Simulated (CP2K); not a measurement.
## Inner-shell spectrum of 1,1-difluoroethane

Where do the core excitations of 1,1-difluoroethane lie (C K and F K edges), and which settings decide that?

Program: CP2K 2026.2. Level of theory: linear-response TDDFT with core-valence separation, all-electron GAPW. Results are calculated unless marked as measured.

Most raw output is cut from this account.

## 1. Starting point

Bond lengths: C1–C2 1.508 Å, C2–F3 1.355 Å, C2–F4 1.355 Å, C1–H5 1.095 Å, C1–H6 1.094 Å, C1–H7 1.094 Å, C2–H8 1.093 Å. Angles: C1–C2–F3 109.5°, C1–C2–F4 109.5°, C1–C2–H8 112.5°, F3–C2–F4 106.9°, F3–C2–H8 109.1°, F4–C2–H8 109.1°, C2–C1–H5 110.2°, C2–C1–H6 110.8°, C2–C1–H7 110.8°, H5–C1–H6 107.8°, H5–C1–H7 107.8°, H6–C1–H7 109.4°.

## 2. Relaxing the start structure

The start structure is a rough guess, built from the bonding pattern.

Input file run.inp:

```
&GLOBAL
  PROJECT mol
  RUN_TYPE GEO_OPT
  PRINT_LEVEL LOW
  PREFERRED_DIAG_LIBRARY SCALAPACK
&END GLOBAL
&MOTION
  &GEO_OPT
    OPTIMIZER BFGS
    MAX_ITER 60
    MAX_FORCE 6.0E-4
    MAX_DR 6.0E-3
    RMS_DR 3.0E-3
  &END GEO_OPT
&END MOTION
&FORCE_EVAL
  &DFT
    BASIS_SET_FILE_NAME BASIS_MOLOPT_UZH
    POTENTIAL_FILE_NAME POTENTIAL_UZH
    CHARGE 0
    &MGRID
      CUTOFF 320
      REL_CUTOFF 40
    &END MGRID
    &SCF
      EPS_SCF 1.0E-6
      MAX_SCF 60
    &END SCF
    &XC
      &XC_FUNCTIONAL PBE
      &END XC_FUNCTIONAL
    &END XC
  &END DFT
  &SUBSYS
    &CELL
      ABC 10 10 10
      PERIODIC XYZ
    &END CELL
    &TOPOLOGY
      &CENTER_COORDINATES
      &END CENTER_COORDINATES
    &END TOPOLOGY
    &COORD
      C    -0.761000   -0.153300    0.014300
      C     0.717500    0.135200    0.072400
      F     1.385500   -0.765000   -0.689600
      F     0.962000    1.358000   -0.458800
      H    -1.114300   -0.111300   -1.020800
      H    -0.976700   -1.153400    0.400800
      H    -1.323800    0.586900    0.590000
      H     1.110800    0.102900    1.091700
    &END COORD
    &KIND C
      BASIS_SET TZV2P-MOLOPT-PBE-GTH-q4
      POTENTIAL GTH-PBE-q4
    &END KIND
    &KIND F
      BASIS_SET TZV2P-MOLOPT-PBE-GTH-q7
      POTENTIAL GTH-PBE-q7
    &END KIND
    &KIND H
      BASIS_SET TZV2P-MOLOPT-PBE-GTH-q1
      POTENTIAL GTH-PBE-q1
    &END KIND
  &END SUBSYS
&END FORCE_EVAL
```

Started as:

```sh
$ OMP_NUM_THREADS=2 cp2k.psmp -i run.inp -o run.out
```

Wall time 55 s (2 threads of Arm Neoverse V2, shared host); peak memory 0.55 GiB.

The optimisation converged. Bond lengths (Å): C1–C2 1.506, C2–F3 1.393, C2–F4 1.392, C–H 1.097 to 1.101.

## 3. C K edge, PBEh(45%), aug-cc-pVDZ

One atom of each bonding pattern is excited: C1 (bonded to C and 3 H) and C2 (bonded to C, 2 F and H).

Input file run.inp:

```
&GLOBAL
  PROJECT mol
  RUN_TYPE ENERGY
  PRINT_LEVEL LOW
  PREFERRED_DIAG_LIBRARY SCALAPACK
&END GLOBAL
&FORCE_EVAL
  &DFT
    BASIS_SET_FILE_NAME EMSL_BASIS_SETS
    POTENTIAL_FILE_NAME POTENTIAL
    AUTO_BASIS RI_XAS MEDIUM
    CHARGE 0
    &MGRID
      CUTOFF 300
      REL_CUTOFF 50
      NGRIDS 5
    &END MGRID
    &QS
      METHOD GAPW
    &END QS
    &POISSON
      PERIODIC NONE
      PSOLVER WAVELET
    &END POISSON
    &SCF
      SCF_GUESS ATOMIC
      EPS_SCF 1.0E-07
      MAX_SCF 60
    &END SCF
    &XC
      &XC_FUNCTIONAL
        &HYB_GGA_XC_PBEH
          _BETA 0.45
        &END HYB_GGA_XC_PBEH
      &END XC_FUNCTIONAL
      &HF
        FRACTION 0.45
        &MEMORY
          MAX_MEMORY 3600
        &END MEMORY
      &END HF
    &END XC
    &XAS_TDP
      &DONOR_STATES
        DEFINE_EXCITED BY_INDEX
        ATOM_LIST 1 2
        STATE_TYPES 1s 1s
        N_SEARCH 4
        LOCALIZE
      &END DONOR_STATES
      TAMM_DANCOFF T
      N_EXCITED 30
      GRID C 150 200
      &KERNEL
        RI_REGION 3
        &XC_FUNCTIONAL
          &HYB_GGA_XC_PBEH
            _BETA 0.45
          &END HYB_GGA_XC_PBEH
        &END XC_FUNCTIONAL
        &EXACT_EXCHANGE
          FRACTION 0.45
        &END EXACT_EXCHANGE
      &END KERNEL
    &END XAS_TDP
    &LOCALIZE
    &END LOCALIZE
  &END DFT
  &SUBSYS
    &CELL
      ABC 11 11 11
      PERIODIC NONE
    &END CELL
    &TOPOLOGY
      &CENTER_COORDINATES
      &END CENTER_COORDINATES
    &END TOPOLOGY
    &COORD
      C    -0.780352   -0.149924    0.010069
      C     0.699244    0.121590    0.072784
      F     1.406454   -0.799413   -0.697102
      F     0.978063    1.377300   -0.458523
      H    -1.122563   -0.097204   -1.030790
      H    -0.998165   -1.145664    0.415194
      H    -1.315825    0.601114    0.604268
      H     1.133144    0.092200    1.084099
    &END COORD
    &KIND C
      BASIS_SET aug-cc-pVDZ
      POTENTIAL ALL
    &END KIND
    &KIND F
      BASIS_SET aug-cc-pVDZ
      POTENTIAL ALL
    &END KIND
    &KIND H
      BASIS_SET aug-cc-pVDZ
      POTENTIAL ALL
    &END KIND
  &END SUBSYS
&END FORCE_EVAL
```

Elapsed: 29 s, on 2 threads; peak memory 1.2 GiB.

128 basis functions. The leading line of an atom is its first one with 35 % of the strongest within 2.5 eV of its lowest line over the strength cut. The first lines with a strength over 0.0015, states within 0.01 eV together:

| atom | energy (eV) | states | strength, one atom |
| --- | --- | --- | --- |
| C1 (bonded to C and 3 H) | 284.07 | 1 | 0.0081 |
|  | 284.83 | 1 | 0.0168 |
|  | 284.84 | 1 | 0.0252 |
|  | 285.41 | 1 | 0.0076 |
|  | 286.24 | 1 | 0.0048 |
|  | 287.10 | 1 | 0.0052 |
|  | 287.20 | 1 | 0.0064 |
| C2 (bonded to C, 2 F and H) | 287.38 | 1 | 0.0763 |
|  | 287.85 | 1 | 0.0494 |
|  | 288.82 | 1 | 0.0240 |
|  | 289.44 | 1 | 0.0016 |
|  | 290.64 | 1 | 0.0162 |
|  | 290.89 | 1 | 0.0119 |
|  | 291.52 | 1 | 0.0087 |

On this uncorrected scale the thresholds (GW2X ionisation energy less its shift, from the run below) lie at C1 286.4 and C2 290.6 eV; lines above them are discretised continuum.

Broadened with Gaussians of full width 0.5 eV, alike atoms added (oscillator strength per eV; rows of zeros left out):

| E (eV) | sum | C1 | C2 |
| --- | --- | --- | --- |
| 283.75 | 0.005 | 0.005 | 0.000 |
| 284.00 | 0.014 | 0.014 | 0.000 |
| 284.25 | 0.012 | 0.012 | 0.000 |
| 284.50 | 0.025 | 0.025 | 0.000 |
| 284.75 | 0.072 | 0.072 | 0.000 |
| 285.00 | 0.061 | 0.061 | 0.000 |
| 285.25 | 0.023 | 0.023 | 0.000 |
| 285.50 | 0.014 | 0.014 | 0.000 |
| 285.75 | 0.006 | 0.006 | 0.000 |
| 286.00 | 0.007 | 0.007 | 0.000 |
| 286.25 | 0.011 | 0.011 | 0.000 |
| 286.50 | 0.005 | 0.005 | 0.000 |
| 286.75 | 0.007 | 0.005 | 0.002 |
| 287.00 | 0.051 | 0.021 | 0.030 |
| 287.25 | 0.160 | 0.040 | 0.121 |
| 287.50 | 0.191 | 0.046 | 0.145 |
| 287.75 | 0.152 | 0.038 | 0.114 |
| 288.00 | 0.103 | 0.028 | 0.075 |
| 288.25 | 0.044 | 0.026 | 0.018 |
| 288.50 | 0.055 | 0.040 | 0.015 |
| 288.75 | 0.072 | 0.030 | 0.042 |
| 289.00 | 0.040 | 0.007 | 0.032 |
| 289.25 | 0.009 | 0.001 | 0.008 |
| 289.50 | 0.004 | 0.001 | 0.003 |
| 289.75 | 0.003 | 0.000 | 0.002 |
| 290.00 | 0.003 | 0.000 | 0.003 |
| 290.25 | 0.009 | 0.002 | 0.007 |
| 290.50 | 0.031 | 0.002 | 0.029 |
| 290.75 | 0.045 | 0.001 | 0.044 |
| 291.00 | 0.028 | 0.001 | 0.028 |
| 291.25 | 0.023 | 0.007 | 0.016 |
| 291.50 | 0.049 | 0.022 | 0.027 |
| 291.75 | 0.041 | 0.018 | 0.022 |
| 292.00 | 0.014 | 0.006 | 0.009 |
| 292.25 | 0.014 | 0.006 | 0.008 |
| 292.50 | 0.042 | 0.020 | 0.022 |
| 292.75 | 0.080 | 0.044 | 0.036 |
| 293.00 | 0.079 | 0.059 | 0.020 |
| 293.25 | 0.039 | 0.029 | 0.011 |
| 293.50 | 0.015 | 0.006 | 0.009 |
| 293.75 | 0.012 | 0.005 | 0.007 |
| 294.00 | 0.016 | 0.003 | 0.013 |
| 294.25 | 0.015 | 0.002 | 0.014 |
| 294.50 | 0.008 | 0.003 | 0.005 |

## 4. GW2X correction, C K edge

Changed: GW2X switched on. The orbitals of the earlier run with this functional and basis are copied in, so most of the SCF is skipped.

Edit run.inp of step 3 so:

```diff
@@ -25,3 +25,3 @@
     &SCF
-      SCF_GUESS ATOMIC
+      SCF_GUESS RESTART
       EPS_SCF 1.0E-07
@@ -64,2 +64,4 @@
       &END KERNEL
+      &GW2X
+      &END GW2X
     &END XAS_TDP
```

Wall time 13 s (2 threads); peak memory 1.2 GiB; 23 s of CPU time.

The closing ENERGY line (-276.969 Ha) differs from the SCF total energy (-278.074 Ha); it is printed after the GW2X step and isn't used here.

Against PBEh(45%) in aug-cc-pVDZ, the leading lines move by +6.68 eV (C1, to 291.51) and +7.02 eV (C2, to 294.40).

| atom | GW2X shift (eV) | core ionisation energy (eV) | leading line (eV) | term value (eV) |
| --- | --- | --- | --- | --- |
| C1 | 6.68 | 293.03 | 291.51 | 1.52 |
| C2 | 7.02 | 297.60 | 294.40 | 3.20 |

## 5. F K edge, PBEh(45%), aug-cc-pVDZ

One atom of each bonding pattern is excited: F3 (bonded to C), counted 2 times.

Edit run.inp of step 4 so:

```diff
@@ -45,4 +45,4 @@
         DEFINE_EXCITED BY_INDEX
-        ATOM_LIST 1 2
-        STATE_TYPES 1s 1s
+        ATOM_LIST 3
+        STATE_TYPES 1s
         N_SEARCH 4
@@ -52,3 +52,3 @@
       N_EXCITED 30
-      GRID C 150 200
+      GRID F 150 200
       &KERNEL
@@ -64,4 +64,2 @@
       &END KERNEL
-      &GW2X
-      &END GW2X
     &END XAS_TDP
```

Wall time 8.8 s (2 threads); peak memory 1.2 GiB.

128 basis functions. The leading line of an atom is its first one with 35 % of the strongest within 2.5 eV of its lowest line over the strength cut. The first lines with a strength over 0.0015, states within 0.01 eV together:

| atom | energy (eV) | states | strength, one atom |
| --- | --- | --- | --- |
| F3 (bonded to C), 2 alike | 683.49 | 1 | 0.0333 |
|  | 684.27 | 1 | 0.0033 |
|  | 685.17 | 1 | 0.0047 |
|  | 685.33 | 1 | 0.0035 |
|  | 685.83 | 1 | 0.0021 |
|  | 686.39 | 1 | 0.0018 |
|  | 686.50 | 1 | 0.0063 |

On this uncorrected scale the thresholds (GW2X ionisation energy less its shift, from the run below) lie at F3 685.9 eV; lines above them are discretised continuum.

Broadened with Gaussians of full width 0.5 eV, alike atoms added (oscillator strength per eV; rows of zeros left out):

| E (eV) | sum |
| --- | --- |
| 683.00 | 0.009 |
| 683.25 | 0.068 |
| 683.50 | 0.124 |
| 683.75 | 0.058 |
| 684.00 | 0.012 |
| 684.25 | 0.012 |
| 684.50 | 0.008 |
| 684.75 | 0.007 |
| 685.00 | 0.021 |
| 685.25 | 0.031 |
| 685.50 | 0.017 |
| 685.75 | 0.010 |
| 686.00 | 0.009 |
| 686.25 | 0.018 |
| 686.50 | 0.030 |
| 686.75 | 0.015 |
| 687.00 | 0.009 |
| 687.25 | 0.016 |
| 687.50 | 0.013 |
| 687.75 | 0.006 |
| 688.00 | 0.003 |
| 688.25 | 0.007 |
| 688.50 | 0.012 |
| 688.75 | 0.016 |
| 689.00 | 0.017 |
| 689.25 | 0.010 |
| 689.50 | 0.006 |
| 689.75 | 0.013 |
| 690.00 | 0.019 |
| 690.25 | 0.017 |
| 690.50 | 0.014 |
| 690.75 | 0.009 |
| 691.00 | 0.008 |
| 691.25 | 0.004 |
| 691.50 | 0.003 |
| 691.75 | 0.008 |
| 692.00 | 0.014 |
| 692.25 | 0.012 |
| 692.50 | 0.013 |
| 692.75 | 0.016 |
| 693.00 | 0.012 |
| 693.25 | 0.006 |
| 693.50 | 0.004 |
| 693.75 | 0.006 |

## 6. GW2X correction, F K edge

Changed: GW2X switched on. The orbitals of the earlier run with this functional and basis are copied in, so most of the SCF is skipped.

Edit run.inp of step 5 so:

```diff
@@ -64,2 +64,4 @@
       &END KERNEL
+      &GW2X
+      &END GW2X
     &END XAS_TDP
```

Wall time 9.5 s (2 threads); peak memory 1.2 GiB.

The closing ENERGY line (-276.969 Ha) differs from the SCF total energy (-278.074 Ha); it is printed after the GW2X step and isn't used here.

Against PBEh(45%) in aug-cc-pVDZ, the leading line moves by +6.39 eV, to 689.88 eV.

| atom | GW2X shift (eV) | core ionisation energy (eV) | leading line (eV) | term value (eV) |
| --- | --- | --- | --- | --- |
| F3 | 6.39 | 692.34 | 689.88 | 2.46 |

## 7. Another functional, C K edge

Changed: functional from PBEh(45%) to PBE.

Edit run.inp of step 3 so:

```diff
@@ -31,12 +31,5 @@
       &XC_FUNCTIONAL
-        &HYB_GGA_XC_PBEH
-          _BETA 0.45
-        &END HYB_GGA_XC_PBEH
+        &PBE
+        &END PBE
       &END XC_FUNCTIONAL
-      &HF
-        FRACTION 0.45
-        &MEMORY
-          MAX_MEMORY 3600
-        &END MEMORY
-      &END HF
     &END XC
@@ -56,9 +49,5 @@
         &XC_FUNCTIONAL
-          &HYB_GGA_XC_PBEH
-            _BETA 0.45
-          &END HYB_GGA_XC_PBEH
+          &PBE
+          &END PBE
         &END XC_FUNCTIONAL
-        &EXACT_EXCHANGE
-          FRACTION 0.45
-        &END EXACT_EXCHANGE
       &END KERNEL
```

Wall time 19 s (2 threads); peak memory 0.85 GiB; 33 s of CPU time.

For C1 and C2 the rule picks another line of the list in the two runs, so no shift is given.

## 8. Another functional, F K edge

Changed: functional from PBEh(45%) to BHandHLYP.

Edit run.inp of step 5 so:

```diff
@@ -25,3 +25,3 @@
     &SCF
-      SCF_GUESS RESTART
+      SCF_GUESS ATOMIC
       EPS_SCF 1.0E-07
@@ -31,8 +31,7 @@
       &XC_FUNCTIONAL
-        &HYB_GGA_XC_PBEH
-          _BETA 0.45
-        &END HYB_GGA_XC_PBEH
+        &HYB_GGA_XC_BHANDHLYP
+        &END HYB_GGA_XC_BHANDHLYP
       &END XC_FUNCTIONAL
       &HF
-        FRACTION 0.45
+        FRACTION 0.5
         &MEMORY
@@ -56,8 +55,7 @@
         &XC_FUNCTIONAL
-          &HYB_GGA_XC_PBEH
-            _BETA 0.45
-          &END HYB_GGA_XC_PBEH
+          &HYB_GGA_XC_BHANDHLYP
+          &END HYB_GGA_XC_BHANDHLYP
         &END XC_FUNCTIONAL
         &EXACT_EXCHANGE
-          FRACTION 0.45
+          FRACTION 0.5
         &END EXACT_EXCHANGE
```

The job ended after 24 s (2 threads; peak memory 1.2 GiB; 43 s of CPU time).

Against PBEh(45%) in aug-cc-pVDZ, the leading line moves by +2.96 eV, to 686.45 eV. The next line of F3 over the strength cut lies 0.91 eV higher, against 0.78.

## 9. Another basis, C K edge

Changed: basis from aug-cc-pVDZ to aug-pc-1.

Edit run.inp of step 3 so:

```diff
@@ -88,3 +88,3 @@
     &KIND C
-      BASIS_SET aug-cc-pVDZ
+      BASIS_SET aug-pc-1
       POTENTIAL ALL
@@ -92,3 +92,3 @@
     &KIND F
-      BASIS_SET aug-cc-pVDZ
+      BASIS_SET aug-pc-1
       POTENTIAL ALL
@@ -96,3 +96,3 @@
     &KIND H
-      BASIS_SET aug-cc-pVDZ
+      BASIS_SET aug-pc-1
       POTENTIAL ALL
```

It took 28 s on 2 threads; peak memory 1.2 GiB.

Against PBEh(45%) in aug-cc-pVDZ, the leading lines move by -0.29 eV (C1, to 284.54) and -0.25 eV (C2, to 287.13).

| atom | energy (eV) | states | strength, one atom |
| --- | --- | --- | --- |
| C1 (bonded to C and 3 H) | 283.78 | 1 | 0.0082 |
|  | 284.54 | 1 | 0.0166 |
|  | 284.56 | 1 | 0.0256 |
|  | 285.10 | 1 | 0.0076 |
| C2 (bonded to C, 2 F and H) | 287.13 | 1 | 0.0795 |
|  | 287.62 | 1 | 0.0517 |
|  | 288.57 | 1 | 0.0245 |
|  | 290.29 | 1 | 0.0145 |

## 10. Another basis, F K edge

Changed: basis from aug-cc-pVDZ to 6-31G*.

Edit run.inp of step 5 so:

```diff
@@ -25,3 +25,3 @@
     &SCF
-      SCF_GUESS RESTART
+      SCF_GUESS ATOMIC
       EPS_SCF 1.0E-07
@@ -88,3 +88,3 @@
     &KIND C
-      BASIS_SET aug-cc-pVDZ
+      BASIS_SET 6-31G*
       POTENTIAL ALL
@@ -92,3 +92,3 @@
     &KIND F
-      BASIS_SET aug-cc-pVDZ
+      BASIS_SET 6-31G*
       POTENTIAL ALL
@@ -96,3 +96,3 @@
     &KIND H
-      BASIS_SET aug-cc-pVDZ
+      BASIS_SET 6-31G*
       POTENTIAL ALL
```

Run time: 13 s. Hardware: 2 threads; peak memory 0.95 GiB; 21 s of CPU time.

Against PBEh(45%) in aug-cc-pVDZ, the leading line moves by -0.16 eV, to 683.33 eV; the strength of F3's goes from 0.0333 to 0.0396. The next line of F3 over the strength cut lies 2.70 eV higher, against 0.78.

| atom | energy (eV) | states | strength, one atom |
| --- | --- | --- | --- |
| F3 (bonded to C), 2 alike | 683.33 | 1 | 0.0396 |
|  | 686.03 | 1 | 0.0058 |
|  | 686.67 | 1 | 0.0038 |
|  | 688.47 | 1 | 0.0023 |

## 11. The C K edge level by level

| level | exact exchange (%) | C1 (eV) | C2 (eV) |
| --- | --- | --- | --- |
| PBE | 0 | 269.37 | 274.66* |
| PBEh(45%) | 45 | 284.83* | 287.38 |
| PBEh(45%) + GW2X | 45 | 291.51* | 294.40 |

Leading lines; a star marks one with a weaker line over the strength cut below it.

## 12. The F K edge level by level

| level | exact exchange (%) | F3 (eV) |
| --- | --- | --- |
| PBEh(45%) | 45 | 683.49 |
| BHandHLYP | 50 | 686.45 |
| PBEh(45%) + GW2X | 45 | 689.88 |

Leading lines.

## 13. Summary of results

```
C 1s ionisation energy, PBEh(45%) + GW2X  : C1 293.03 and C2 297.60 eV
F 1s ionisation energy, PBEh(45%) + GW2X  : F3 692.34 eV
C K edge, leading lines, PBEh(45%) + GW2X : C1 291.51 eV and C2 294.40 eV
F K edge, leading lines, PBEh(45%) + GW2X : F3 689.88 eV
```

What this shows: At PBEh(45%) + GW2X the leading lines run from C1 (bonded to C and 3 H) to C2 (bonded to C, 2 F and H) over 2.89 eV. At the F K edge the leading line of F3 moves from 683.5 eV (PBEh(45%)) to 686.5 eV (BHandHLYP); with GW2X it lies at 689.9 eV (PBEh(45%)). Lines are vertical, at one geometry, with no vibrational structure. GW2X ionisation energies and lines can be off by 1 to 2 eV either way, and a good line position may hide errors that cancel. These values hold no scalar relativity, about 0.1 eV for C 1s. Rydberg lines, and the discretised continuum above threshold, depend on the basis and the box.

[Logs are printed without paths, hosts, clocks, repeated set-up lines and the standing remarks that a program may print on its own settings, such as how far it seeks lower states.]

[Hosts, paths, dates, database ids (printed as entryN), source tags and the programs' standing remarks are cut or masked in the printed files.]
